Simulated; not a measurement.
# Simulated STM of Al(110)-(2x1)-O added row, part 2 of 4

Wanted: filled- and empty-state images of Al(110)-(2x1)-O added row.

Plane-wave DFT, PBE-D3(BJ), built-in PAW (the session's first sound run).

So far, work function, upper face (eV): step 2 (relaxing the slab) 4.04.

## Step 3: Images and spectra

This step: plane-wave DFT, PBE-D3(BJ), built-in PAW; Tersoff-Hamann images.

In the Tersoff-Hamann model the current follows the density of the states between the Fermi level and the bias, at the tip's place. That density is a faint tail, so the mesh is dense, empty bands are added and converged tightly, and narrow windows give the spectrum.

Contents of input.yaml:

```yaml
crystal:
  lattice:
    - [4.05, 0.0, 0.0]
    - [0.0, 5.7275649276, 0.0]
    - [0.0, 0.0, 22.8275649276]
  atoms:
    - { symbol: Al, position: [0.0, 0.0, 0.3723568426] }
    - { symbol: Al, position: [0.0, 0.5, 0.3723568426] }
    - { symbol: Al, position: [0.5, 0.25, 0.4350832541] }
    - { symbol: Al, position: [0.5, 0.75, 0.4350832541] }
    - { symbol: Al, position: [0.0, 0.0, 0.4933096197] }
    - { symbol: Al, position: [0.0, 0.5, 0.5000498335] }
    - { symbol: Al, position: [0.5, 0.2669795877, 0.5557107987] }
    - { symbol: Al, position: [0.5, 0.7330204123, 0.5557107987] }
    - { symbol: Al, position: [0.0, 0.0, 0.6211210949] }
    - { symbol: O, position: [0.5, 0.0, 0.6058090589] }
kpoints:
  mp_grid: { grid: [16, 10, 1] }
hamiltonian:
  xc: pbe
  dispersion: d3bj
scf:
  occupations: { method: fermi_dirac, width: 0.05 }
  convergence: { dr2_threshold: 1.0e-09 }
  n_extra_bands: 22
efield:
  axis: 3
  dipole_correction: true
  ramp_position: 0.97
  ramp_width: 0.06
output:
  band_densities:
    - { e_range: [-0.3, 0] }
    - { e_range: [-1.0, 0] }
    - { e_range: [-2.0, 0] }
    - { e_range: [0, 0.3] }
    - { e_range: [0, 1.0] }
    - { e_range: [0, 2.0] }
    - { e_range: [-2.0, -1.8] }
    - { e_range: [-1.8, -1.6] }
    - { e_range: [-1.6, -1.4] }
    - { e_range: [-1.4, -1.2] }
    - { e_range: [-1.2, -1.0] }
    - { e_range: [-1.0, -0.8] }
    - { e_range: [-0.8, -0.6] }
    - { e_range: [-0.6, -0.4] }
    - { e_range: [-0.4, -0.2] }
    - { e_range: [-0.2, 0.0] }
    - { e_range: [0.0, 0.2] }
    - { e_range: [0.2, 0.4] }
    - { e_range: [0.4, 0.6] }
    - { e_range: [0.6, 0.8] }
    - { e_range: [0.8, 1.0] }
    - { e_range: [1.0, 1.2] }
    - { e_range: [1.2, 1.4] }
    - { e_range: [1.4, 1.6] }
    - { e_range: [1.6, 1.8] }
    - { e_range: [1.8, 2.0] }
  band_residual_tolerance: 0.0001
  dos: { projected: true, e_range: [-5, 4] }
  write_potential: true
  write_density: true
  volumetric_format: npy
```

Run with:

```sh
$ dft run input.yaml --threads 2 --pin off --max-ram 3072MiB --backend cpu --events-out ev --progress --plain --runs-dir out
```

Numbers of over 12 decimals in the logs are rounded to 6 here.

The program printed:

```text
[...]
Crystal: 10 atoms, lattice volume = 529.523 Å³
Basis set: ecut = 420 eV, 10391 PW (Γ)
Bands: 39, of which v1, the nominal top of the filled ones, is band 17 counted from 1 (16 counted from 0)
Symmetry: 4 space group operations
[...]
k-points: 54 of 160
[...]
SCF iter   1: F=—  HF=-5404.452740 eV  |F-HF|=—  |Δ(HF+E_count)|=         —  Δρ=2.05e-3  dr2=4.04e-2  ethr=1.77e-3  p=-0.025 e·Å  D=-8.66e-3 V/Å  ΔV_dip=0.20 eV  dr2_dipole=5.16e-6  V_vac-E_F(+/−)=4.25/4.05 eV  ⟨swp⟩=8.2  Hψ=12280  notcnv=0  defer=458
[...]
SCF iter   8: F=-5404.452962 eV  HF=-5404.452962 eV  |F-HF|=9.09e-11  |Δ(HF+E_count)|=   1.05e-8  Δρ=2.04e-7  dr2=9.08e-10  ethr=3.03e-12  p=-0.003 e·Å  D=-8.76e-4 V/Å  ΔV_dip=0.02 eV  dr2_dipole=1.90e-10  V_vac-E_F(+/−)=4.08/4.06 eV  ⟨swp⟩=23.7  Hψ=18676  notcnv=0
SCF 1 converged in 8 iterations: F = -5404.452962 eV  dr2 = 9.08e-10
[...]
SCF converged after 8 iterations
Free energy (F): -5404.452962 eV
[...]
Internal energy: -5404.417425 eV  (E = F + TS)
E sigma→0 (E₀):  -5404.435194 eV
Entropy (-TS):   -0.035537 eV (-3.554 meV/atom)
Fermi energy:    -0.444334 eV
Dipole field:    D = -0.000887 V/Å  (p = -0.002596 e·Å, saw-weighted, corrected)
Work function:   Φ+ = 4.0798 eV   Φ− = 4.0596 eV
[...]
--- Band table (eV; the first three rows and the last of 54) ---
  k-point 0: bands = [... 13 lower, -1.3313, -0.8768, -0.2224, -0.1982, 0.1265, 1.2790, 1.3517, 1.4723, ... 18 higher]
  k-point 1: bands = [... 13 lower, -1.3813, -1.0277, -0.2079, -0.0006, 0.2870, 0.6482, 1.0708, 1.9467, ... 18 higher]
  k-point 2: bands = [... 13 lower, -1.4202, -0.9713, -0.2852, 0.0720, 0.1570, 0.6224, 0.8160, 1.5768, ... 18 higher]
  k-point 53: bands = [... 13 lower, -1.7793, -1.5354, -0.4938, -0.0504, 0.3492, 0.8946, 1.0128, 1.0225, ... 18 higher]
--- Band densities, each state counted as filled ---
  window                                       electrons  max residual (eV)  cut levels
  e_range: [-0.3, 0]                            1.437500             8.1e-6           0
  e_range: [-1, 0]                              4.100000             8.1e-6           0
  e_range: [-2, 0]                              7.950000             8.1e-6           0
  e_range: [0, 0.3]                             1.387500             3.6e-5           0
  e_range: [0, 1]                               4.737500             3.9e-5           0
  e_range: [0, 2]                               9.762500             3.9e-5           0
  e_range: [-2, -1.8]                           0.650000             5.1e-6           0
  e_range: [-1.8, -1.6]                         0.712500             4.8e-6           0
  e_range: [-1.6, -1.4]                         0.650000             5.4e-6           0
  e_range: [-1.4, -1.2]                         0.887500             5.5e-6           0
  e_range: [-1.2, -1]                           0.950000             6.3e-6           0
  e_range: [-1, -0.8]                           0.637500             5.5e-6           0
  e_range: [-0.8, -0.6]                         1.000000             5.5e-6           0
  e_range: [-0.6, -0.4]                         0.662500             6.3e-6           0
  e_range: [-0.4, -0.2]                         1.025000             6.4e-6           0
  e_range: [-0.2, 0]                            0.775000             8.1e-6           0
  e_range: [0, 0.2]                             0.875000             3.6e-5           0
  e_range: [0.2, 0.4]                           0.775000             3.4e-5           0
  e_range: [0.4, 0.6]                           0.912500             3.9e-5           0
  e_range: [0.6, 0.8]                           1.012500             3.5e-5           0
  e_range: [0.8, 1]                             1.162500             3.4e-5           0
  e_range: [1, 1.2]                             0.975000             3.3e-5           0
  e_range: [1.2, 1.4]                           0.800000             3.5e-5           0
  e_range: [1.4, 1.6]                           1.337500             3.4e-5           0
  e_range: [1.6, 1.8]                           0.987500             3.2e-5           0
  e_range: [1.8, 2]                             0.925000             2.0e-5           0
```

Run time: 2.3 min. Hardware: 2 threads of Arm Neoverse N1, shared host; peak memory 1.5 GiB; 4.6 min of CPU time.

In the SCF lines HF is the Harris–Foulkes energy and dr2 the Hartree energy of the density residual, in eV; the loop may stop once dr2 is under the threshold and the program's other checks hold. Hψ counts applications of the Hamiltonian.

This step gave:

* energy at zero smearing: -5404.4352 eV
* work function, upper face: 4.080 eV
* work function, lower face: 4.060 eV
* dipole along the normal: -0.002596 e·Å
* decay constant at -0.3 V: 1.181 Å⁻¹
* decay constant at -1 V: 1.198 Å⁻¹
* decay constant at -2 V: 1.201 Å⁻¹
* decay constant at +0.3 V: 1.105 Å⁻¹
* decay constant at +1 V: 0.9697 Å⁻¹
* decay constant at +2 V: 0.9269 Å⁻¹
* step between the vacuum levels: 0.02025 eV

Tip height over the top atom over a1 and a2. Constant current at the density 6.308e-05 e/Å^3, sample bias +0.3 V.

Ten even steps from '_' (2.00 Å) to '@' (3.47 Å):
```
@@@@@@@@@@@@@@%%%%%%####******++******####%%%%%%@@@@@@@@@@@@
@@@@@@@@@@@@%%%%%%####******++++++******####%%%%%%@@@@@@@@@@
@@@@@@@@%%%%%%%%####****++++++++++++++****####%%%%%%%%@@@@@@
%%%%%%%%%%%%######****++++==========++++****######%%%%%%%%%%
############******++++====----------====++++******##########
************++++++====----::::::::::----====++++++**********
++++++++++======----::::::..........::::::----======++++++++
========--------::::......__________......::::--------======
------::::::::......______________________......::::::::----
::::::::::::......__________________________......::::::::::
------::::::::......______________________......::::::::----
========--------::::......__________......::::--------======
++++++++++======----::::::..........::::::----======++++++++
************++++++====----::::::::::----====++++++**********
############******++++====----------====++++******##########
%%%%%%%%%%%%######****++++==========++++****######%%%%%%%%%%
@@@@@@@@%%%%%%%%####****++++++++++++++****####%%%%%%%%@@@@@@
@@@@@@@@@@@@%%%%%%####******++++++******####%%%%%%@@@@@@@@@@
@@@@@@@@@@@@@@%%%%%%####******++******####%%%%%%@@@@@@@@@@@@
@@@@@@@@@@@@@@%%%%%%####**************####%%%%%%@@@@@@@@@@@@
```
Columns: a1 from 0 to 0.967; rows upwards: a2 from 0 to 0.95.

Tip height over the top atom over a1 and a2. Constant current at the density 2.344e-06 e/Å^3, sample bias +0.3 V.

Values in Å, 12 rows by 16 columns, each cell a mean:
```
4.81 4.80 4.77 4.74 4.70 4.65 4.60 4.57 4.57 4.59 4.62 4.67 4.72 4.76 4.79 4.80
4.74 4.73 4.71 4.67 4.63 4.58 4.53 4.50 4.49 4.51 4.55 4.60 4.65 4.69 4.72 4.74
4.63 4.62 4.59 4.55 4.51 4.46 4.41 4.37 4.36 4.39 4.43 4.48 4.53 4.57 4.60 4.62
4.44 4.43 4.41 4.37 4.32 4.26 4.21 4.17 4.16 4.18 4.23 4.29 4.34 4.39 4.42 4.44
4.26 4.24 4.22 4.17 4.12 4.06 4.00 3.96 3.95 3.98 4.03 4.09 4.15 4.20 4.23 4.25
4.13 4.12 4.09 4.04 3.99 3.93 3.87 3.83 3.82 3.85 3.90 3.96 4.02 4.07 4.10 4.13
4.19 4.18 4.15 4.11 4.05 3.99 3.94 3.90 3.89 3.91 3.96 4.02 4.08 4.13 4.17 4.19
4.37 4.36 4.33 4.29 4.24 4.18 4.13 4.09 4.08 4.10 4.15 4.21 4.27 4.31 4.35 4.37
4.55 4.54 4.52 4.48 4.43 4.38 4.32 4.29 4.28 4.30 4.35 4.40 4.45 4.50 4.53 4.55
4.70 4.69 4.67 4.63 4.59 4.54 4.49 4.46 4.45 4.47 4.51 4.56 4.61 4.65 4.68 4.70
4.79 4.78 4.75 4.72 4.68 4.63 4.58 4.55 4.54 4.56 4.60 4.65 4.70 4.74 4.77 4.78
4.82 4.81 4.79 4.76 4.71 4.67 4.62 4.59 4.58 4.60 4.64 4.69 4.73 4.77 4.80 4.82
```
Columns: a1 from 0 to 0.967; rows upwards: a2 from 0 to 0.95.

Tip height over the top atom over a1 and a2. Constant current at the density 4.520e-06 e/Å^3, sample bias -0.3 V.

Ten even steps from '0' (3.71 Å) to '9' (4.87 Å):
```
999999988776655555667788999999
999999888776655555667788899999
999988887766555455566778888999
888888777665544444556677788888
888777766554443334445566777788
777766665544332223344556666777
666665554433221112233445556666
555554443322111011122334445555
444444333221100000112233344444
444443332211000000011223334444
444444333221100000112233344444
555554443322111011122334445555
666665554433221112233445556666
777766665544332223344556666777
888777766554443334445566777788
888888777665544444556677788888
999988887766555455566778888999
999999888776655555667788899999
999999988776655555667788999999
999999988776665556667788999999
```
Columns: a1 from 0 to 0.967; rows upwards: a2 from 0 to 0.95.

Tip height over the top atom over a1 and a2. Constant current at the density 3.873e-04 e/Å^3, sample bias -2 V.

Ten even steps from '_' (1.99 Å) to '@' (3.47 Å):
```
@@@@@@@@@@@@@@%%%%####****++++++++++****####%%%%@@@@@@@@@@@@
@@@@@@@@@@@@%%%%%%####**++++======++++**####%%%%%%@@@@@@@@@@
@@@@@@@@%%%%%%######****++==========++****######%%%%%%@@@@@@
%%%%%%%%%%%%####****++++====------====++++****####%%%%%%%%%%
############******++++==----::::::----==++++******##########
************++++++====----::::..::::----====++++++**********
++++++++++++======----::::..........::::----======++++++++++
==========------::::::....__________....::::::------========
----------::::::......__________________......::::::--------
------::::::::......______________________......::::::::----
----------::::::......__________________......::::::--------
==========------::::::....__________....::::::------========
++++++++++++======----::::..........::::----======++++++++++
************++++++====----::::..::::----====++++++**********
############******++++==----::::::----==++++******##########
%%%%%%%%%%%%####****++++====------====++++****####%%%%%%%%%%
@@@@@@@@%%%%%%######****++==========++****######%%%%%%@@@@@@
@@@@@@@@@@@@%%%%%%####**++++======++++**####%%%%%%@@@@@@@@@@
@@@@@@@@@@@@@@%%%%####****++++++++++****####%%%%@@@@@@@@@@@@
@@@@@@@@@@@@@@%%%%####****++++++++++****####%%%%@@@@@@@@@@@@
```
Columns: a1 from 0 to 0.967; rows upwards: a2 from 0 to 0.95.

Density over a1 and a2. Constant height 4.5 Å over the top atom, sample bias -2 V.

Values in units of 1e-5 e/Å³, 12 rows by 16 columns, each cell a mean:
```
2.4 2.3 2.1 1.9 1.6 1.3 1.1 1.0 0.9 1.0 1.2 1.5 1.7 2.0 2.2 2.4
2.1 2.0 1.8 1.6 1.4 1.1 1.0 0.9 0.8 0.9 1.0 1.2 1.5 1.7 1.9 2.0
1.6 1.5 1.4 1.3 1.1 0.9 0.8 0.7 0.7 0.7 0.8 1.0 1.2 1.3 1.5 1.6
1.1 1.0 1.0 0.9 0.8 0.6 0.6 0.5 0.5 0.5 0.6 0.7 0.8 0.9 1.0 1.1
0.8 0.7 0.7 0.6 0.6 0.5 0.4 0.4 0.4 0.4 0.5 0.5 0.6 0.7 0.7 0.8
0.6 0.6 0.6 0.5 0.5 0.4 0.4 0.3 0.3 0.3 0.4 0.4 0.5 0.5 0.6 0.6
0.7 0.7 0.6 0.6 0.5 0.4 0.4 0.4 0.4 0.4 0.4 0.5 0.5 0.6 0.7 0.7
0.9 0.9 0.9 0.8 0.7 0.6 0.5 0.5 0.4 0.5 0.5 0.6 0.7 0.8 0.9 0.9
1.3 1.3 1.2 1.1 0.9 0.8 0.7 0.6 0.6 0.6 0.7 0.8 1.0 1.1 1.3 1.3
1.9 1.8 1.7 1.5 1.3 1.1 0.9 0.8 0.8 0.8 1.0 1.2 1.4 1.6 1.8 1.9
2.3 2.2 2.0 1.8 1.5 1.3 1.1 0.9 0.9 1.0 1.2 1.4 1.7 1.9 2.1 2.3
2.5 2.4 2.2 2.0 1.7 1.4 1.2 1.0 1.0 1.1 1.3 1.5 1.8 2.1 2.3 2.5
```
Columns: a1 from 0 to 0.967; rows upwards: a2 from 0 to 0.95.

Local density of states 4 A over the top atom against energy, zero at the Fermi level; values in e/(Å³ eV):

| energy (eV) | mean over the cell | over O (atom 10) | over Al (atom 9) |
| --- | --- | --- | --- |
| -1.90 | 1.4e-6 | 2.0e-6 | 3.4e-6 |
| -1.70 | 4.9e-6 | 5.4e-6 | 9.4e-6 |
| -1.50 | 6.2e-6 | 6.6e-6 | 1.2e-5 |
| -1.30 | 1.4e-5 | 1.5e-5 | 2.9e-5 |
| -1.10 | 1.6e-5 | 1.7e-5 | 3.4e-5 |
| -0.90 | 1.2e-5 | 1.1e-5 | 2.9e-5 |
| -0.70 | 2.5e-5 | 2.3e-5 | 6.8e-5 |
| -0.50 | 2.1e-5 | 1.9e-5 | 5.8e-5 |
| -0.30 | 4.4e-5 | 2.6e-5 | 1.3e-4 |
| -0.10 | 3.6e-5 | 2.7e-5 | 1.1e-4 |
| 0.10 | 2.4e-5 | 2.8e-5 | 6.1e-5 |
| 0.30 | 3.5e-5 | 4.1e-5 | 7.0e-5 |
| 0.50 | 7.5e-5 | 8.7e-5 | 1.5e-4 |
| 0.70 | 1.2e-4 | 1.5e-4 | 2.3e-4 |
| 0.90 | 1.2e-4 | 1.2e-4 | 2.3e-4 |
| 1.10 | 7.1e-5 | 6.5e-5 | 1.4e-4 |
| 1.30 | 5.5e-5 | 5.5e-5 | 1.4e-4 |
| 1.50 | 2.2e-4 | 2.4e-4 | 4.1e-4 |
| 1.70 | 1.6e-4 | 1.7e-4 | 2.7e-4 |
| 1.90 | 6.3e-5 | 3.6e-5 | 1.6e-4 |

States from 0 to 2 eV. The planar mean of the window's density by height over the top atom:

| height over the top atom (Å) | planar mean of the window's density (e/Å³) |
| --- | --- |
| 1.50 | 0.0142 |
| 1.75 | 0.00975 |
| 2.00 | 0.00653 |
| 2.25 | 0.00430 |
| 2.50 | 0.00280 |
| 2.75 | 0.00181 |
| 3.00 | 0.00116 |
| 3.25 | 7.4e-4 |
| 3.50 | 4.7e-4 |
| 3.75 | 3.0e-4 |
| 4.00 | 1.9e-4 |
| 4.25 | 1.2e-4 |
| 4.50 | 7.4e-5 |
| 4.75 | 4.6e-5 |
| 5.00 | 2.9e-5 |
| 5.25 | 1.8e-5 |
| 5.50 | 1.1e-5 |
| 5.75 | 7.0e-6 |
| 6.00 | 4.4e-6 |
| 6.25 | 2.7e-6 |
| 6.50 | 1.7e-6 |
| 6.75 | 1.1e-6 |
| 7.00 | 7.3e-7 |

Projected DOS per atom over height of the atomic layer and energy from the Fermi level. Layers: Al2 Al2 Al2 Al2 AlO from below.

Ten even steps from '_' (0.15 states/eV) to '@' (0.83 states/eV), each cell a mean:
```
++++++++::
==++--==--
--==--==::
**++==**::
**====++..
@@::====++
##--==--==
**----::++
++------**
==------==
==::::::**
++::::--==
**::::==::
**::--==..
==::::::__
++====::..
----::::__
------::__
......____
------::__
------::__
....::____
```
Columns: height of the atomic layer (Å) from 8.5 to 14.0; rows upwards: energy from the Fermi level (eV) from -4.97 to 3.92.

Band density in the cb plane at fractional x = 0.500, with atoms of Al and O within 0.2 Å of it.

Ten steps, logarithmic in the rise over the least value, from '0' (0.00 × 1e-2 Å⁻³) to '9' (9.48 × 1e-2 Å⁻³), each cell a mean:
```
00000112334444444444325885200000000000000000
00000112344554444444323442100000000000000000
00000012345543344554211110000000000000000000
00000012345532345553222211000000000000000000
00000112345543455553223321100000000000000000
00000112344544555444344321100000000000000000
00001122333444554444444321100000000000000000
00001122333344444443444321100000000000000000
00000122334444555444444321100000000000000000
00000112345544455554334321100000000000000000
00000112345533345553222321000000000000000000
00000012345532344554211110000000000000000000
00000112345543444454322221000000000000000000
00000112344554444444324674100000000000000000
00000112334444444443226996200000000000000000
```
Columns run along c (16.0 Å, from fractional 0.23 to 0.93 of the cell), rows up along b (5.7 Å). Atoms in or near the plane, at fractional coordinates: Al at (0.44, 0.25), Al at (0.44, 0.75), Al at (0.56, 0.27), Al at (0.56, 0.73), O at (0.61, 0.00).

Band density in the cb plane at fractional x = 0.500, with atoms of Al and O within 0.2 Å of it.

Values in Å⁻³, 8 rows by 16 columns, each cell a mean:
```
0.00 0.00 0.01 0.01 0.02 0.02 0.02 0.01 0.07 0.02 0.00 0.00 0.00 0.00 0.00 0.00
0.00 0.00 0.00 0.02 0.02 0.02 0.03 0.01 0.01 0.00 0.00 0.00 0.00 0.00 0.00 0.00
0.00 0.00 0.00 0.02 0.02 0.02 0.02 0.01 0.02 0.00 0.00 0.00 0.00 0.00 0.00 0.00
0.00 0.00 0.01 0.02 0.02 0.02 0.02 0.03 0.03 0.01 0.00 0.00 0.00 0.00 0.00 0.00
0.00 0.00 0.01 0.02 0.02 0.02 0.02 0.02 0.03 0.01 0.00 0.00 0.00 0.00 0.00 0.00
0.00 0.00 0.00 0.02 0.02 0.02 0.03 0.01 0.01 0.00 0.00 0.00 0.00 0.00 0.00 0.00
0.00 0.00 0.00 0.02 0.02 0.02 0.03 0.01 0.01 0.00 0.00 0.00 0.00 0.00 0.00 0.00
0.00 0.00 0.01 0.01 0.02 0.02 0.02 0.01 0.11 0.03 0.00 0.00 0.00 0.00 0.00 0.00
```
Columns run along c (16.0 Å, from fractional 0.23 to 0.93 of the cell), rows up along b (5.7 Å). Atoms in or near the plane, at fractional coordinates: Al at (0.44, 0.25), Al at (0.44, 0.75), Al at (0.56, 0.27), Al at (0.56, 0.73), O at (0.61, 0.00).

[end of part 2 of 4]

[Logs are printed without paths, hosts, clocks, repeated set-up lines and the standing remarks that a program may print on its own settings, such as how far it seeks lower states.]

[Hosts, paths, dates, database ids (printed as entryN), source tags and the programs' standing remarks are cut or masked in the printed files.]
